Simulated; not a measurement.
**Magnetic state of free-standing square Fe monolayer, spacing 2.671 A from several starts**

Does free-standing square Fe monolayer, spacing 2.671 A prefer parallel or opposed moments?

Program: an electronic-structure code. Level of theory: LDA; plane-wave spin-polarised DFT, collinear, PAW, self-consistent single point; PAW set soft_1. Results are calculated unless marked as measured.

Report form: the programs' logs are mostly left out.

**1. Set-up**

The cell holds 1 atom: 1 Fe. Cell: a = 2.671 Å, b = 2.671 Å, c = 14.000 Å, α = 90.0°, β = 90.0°, γ = 90.0°. model lattice. Vacuum lies along c.

**2. Order 1, typed as ferro +**

The first start has every moment pointing the same way.

The input, input.yaml:

```yaml
crystal:
  lattice:
    - [2.671, 0.0, 0.0]
    - [0.0, 2.671, 0.0]
    - [0.0, 0.0, 14.0]
  atoms:
    - { symbol: Fe, position: [0.0, 0.0, 0.5], spin: 2.8 }
magnetization:
  spin_polarized: true
kpoints:
  mp_grid: { grid: [16, 16, 1] }
hamiltonian:
  xc: lda
  pseudopotentials: { kind: paw, paw: { folder: soft_1 }, xc_functional: pbe }
scf:
  occupations: { method: fermi_dirac, width: 0.05 }
  lower_state_search: "off"
checkpoint:
  write: ground.run
  compress: false
  write_wavefunctions: false
  write_every: 100000
output:
  write_density: true
  write_potential: true
  elf: true
  volumetric_format: npy
```

Command:

```sh
$ dft run input.yaml --threads 4 --pin off --max-ram 8192MiB --backend cpu --events-out ev --progress --plain --runs-dir out
```

Elapsed: 3.5 s, on 4 threads of Arm Neoverse V2, shared host; peak memory 0.4 GiB.

Site moment by atom:

```tsv
atom	site moment (μB)
Fe1	3.07
```

The run ends ferromagnetic, with moments up to 3.07 μB.

Spin density in the ca plane at fractional y = 0.000, with atoms of Fe within 0.2 Å of it.

Ten even steps from '0' (0.0 e/Å³) to '9' (5.4 e/Å³), each cell a mean:
```
0000000000000000001463000000000000000000
0000000000000000000110000000000000000000
0000000000000000000000000000000000000000
0000000000000000000000000000000000000000
0000000000000000000000000000000000000000
0000000000000000000000000000000000000000
0000000000000000000241000000000000000000
0000000000000000002794100000000000000000
```
Columns run along c (14.0 Å), rows up along a (2.7 Å). Atoms in or near the plane, at fractional coordinates: Fe at (0.50, 0.00).

Valence density in the ca plane at fractional y = 0.000, with atoms of Fe within 0.2 Å of it. It is the smooth field of the valence electrons, not physical close to the nuclei.

Values in e/Å³, 5 rows by 16 columns, each cell a mean:
```
 0  0  0  0  0  0  0  5  9  0  0  0  0  0  0  0
 0  0  0  0  0  0  0  0  1  0  0  0  0  0  0  0
 0  0  0  0  0  0  0  0  0  0  0  0  0  0  0  0
 0  0  0  0  0  0  0  1  2  0  0  0  0  0  0  0
 0  0  0  0  0  0  0  8 13  0  0  0  0  0  0  0
```
Columns run along c (14.0 Å), rows up along a (2.7 Å). Atoms in or near the plane, at fractional coordinates: Fe at (0.50, 0.00).

ELF in the ca plane at fractional y = 0.000, with atoms of Fe within 0.2 Å of it. It is the smooth field of the valence electrons, not physical close to the nuclei.

Ten even steps from '0' (0.00) to '9' (0.88), each cell a mean:
```
0000000000000001113785211000000000000000
0000000000000001112443211100000000000000
0000000000000001222222222100000000000000
0000000000000011333333332100000000000000
0000000000000011232222332100000000000000
0000000000000001222332221100000000000000
0000000000000001113564211000000000000000
0000000000000000114896211000000000000000
```
Columns run along c (14.0 Å), rows up along a (2.7 Å). Atoms in or near the plane, at fractional coordinates: Fe at (0.50, 0.00).

**3. Run 2 (antiferro q=(1/2,1/2,0) +−)**

Wavevectors q are in fractions of the reciprocal vectors of the first cell as typed.

Opposed moments come next; the k mesh has the same density, so that energies compare.

The cell is doubled to 2 atoms to hold this order.

input.yaml, the sections that differ from step 2:

```yaml
crystal:
  lattice:
    - [5.342, 0.0, 0.0]
    - [2.671, 2.671, 0.0]
    - [0.0, 0.0, 14.0]
  atoms:
    - { symbol: Fe, position: [0.0, 0.0, 0.5], spin: 2.8 }
    - { symbol: Fe, position: [0.5, 0.0, 0.5], spin: -2.8 }
kpoints:
  mp_grid: { grid: [8, 16, 1] }
# magnetization, hamiltonian, scf, checkpoint: as in step 2
# output: removed
```

The job ended after 5.8 s (4 threads; peak memory 0.52 GiB).

Site moment by atom:

```tsv
atom	site moment (μB)
Fe1	2.96
Fe2	-2.96
```

The run ends antiferromagnetic, with moments up to 2.96 μB, 346 meV an atom above the first run in free energy.

**4. Run 3 (antiferro q=(0,1/2,0) +−)**

A self-consistent run from these starting moments shows which magnetic state they lead to.

The cell is doubled to 2 atoms to hold this order.

This run holds the same structure in another cell (a 5.342 → 2.671 Å, b 3.777 → 5.342 Å, γ 45.0 → 90.0°).

input.yaml, the sections that differ from step 3:

```yaml
crystal:
  lattice:
    - [2.671, 0.0, 0.0]
    - [0.0, 5.342, 0.0]
    - [0.0, 0.0, 14.0]
  atoms:
    - { symbol: Fe, position: [0.0, 0.0, 0.5], spin: 2.8 }
    - { symbol: Fe, position: [0.0, 0.5, 0.5], spin: -2.8 }
kpoints:
  mp_grid: { grid: [16, 8, 1] }
# magnetization, hamiltonian, scf, checkpoint: as in step 3
```

Wall time 6.6 s (4 threads); peak memory 0.57 GiB; 23 s of CPU time.

Site moment by atom:

```tsv
atom	site moment (μB)
Fe1	2.97
Fe2	-2.97
```

The run ends antiferromagnetic, with moments up to 2.97 μB, 196 meV an atom above the first run in free energy.

**5. Energies of the orders**

Lowest of the starts tried; no proof of the ground state. Ranking, by row:

```tsv
typed order	final state	order kept	energy over the lowest (meV an atom)	energy (meV a magnetic atom)	largest moment (μB)	net moment (μB a cell)	atoms
ferro +	ferromagnetic	yes	0	0	3.066	3.161	1
antiferro q=(0,1/2,0) +-	antiferromagnetic	yes	196.5	196.5	2.973	0	2
antiferro q=(1/2,1/2,0) +-	antiferromagnetic	yes	345.6	345.6	2.956	0	2
```

**6. Do the couplings give these energies?**

Couplings from a run on the lowest state (constrained moments), for some of the shells:

```tsv
pair	distance (Å)	mean J (meV)	range within the shell (meV)
Fe–Fe	2.67	37.8	0
Fe–Fe	3.78	4.10	0
```

With E = −Σ J e·e over ordered pairs, summed pair by pair out to 5.34 Å, the orders cost (meV a magnetic atom):

```tsv
typed order	self-consistent	from the couplings
ferro +	0.0	0.0
antiferro q=(0,1/2,0) +-	196.5	184.1
antiferro q=(1/2,1/2,0) +-	345.6	302.5
```

**7. Summary of results**

```
lowest state found                : ferromagnetic (typed ferro +)
largest site moment in that state : 3.07 μB
net moment a cell in that state   : 3.16 μB
next state                        : antiferromagnetic, 196 meV a magnetic atom higher
```

What this shows: Of the runs that finished, the ferromagnetic state from the start «ferro +» lies lowest, with moments up to 3.07 μB, 196 meV a magnetic atom below the next, an antiferromagnetic state. The moments on Fe change by no more than 4 % between the orders, so they keep their size. The couplings rank the orders as the self-consistent runs do; the largest miss is 43.1 meV, on an order at 346 meV.

**Limits.** Only free energies at a smearing of 0.05 eV are compared; with states at the Fermi level the differences shift at zero width. Only the starts of this study were tried, which is no proof of the ground state: further patterns and wavevectors are not in the ranking. The program's own search for lower states was off in the run that this rests on.

[Logs and program files are shortened in this print: banners, set-up blocks, solver, clock and traceback lines can be left out without a mark of their own.]

[Logs are printed without paths, hosts, clocks, repeated set-up lines and the standing remarks that a program may print on its own settings, such as how far it seeks lower states.]

[Hosts, paths, dates, database ids (printed as entryN), source tags and the programs' standing remarks are cut or masked in the printed files.]

[Where a cell is said to come from a database of computed structures, the database is the Materials Project.]
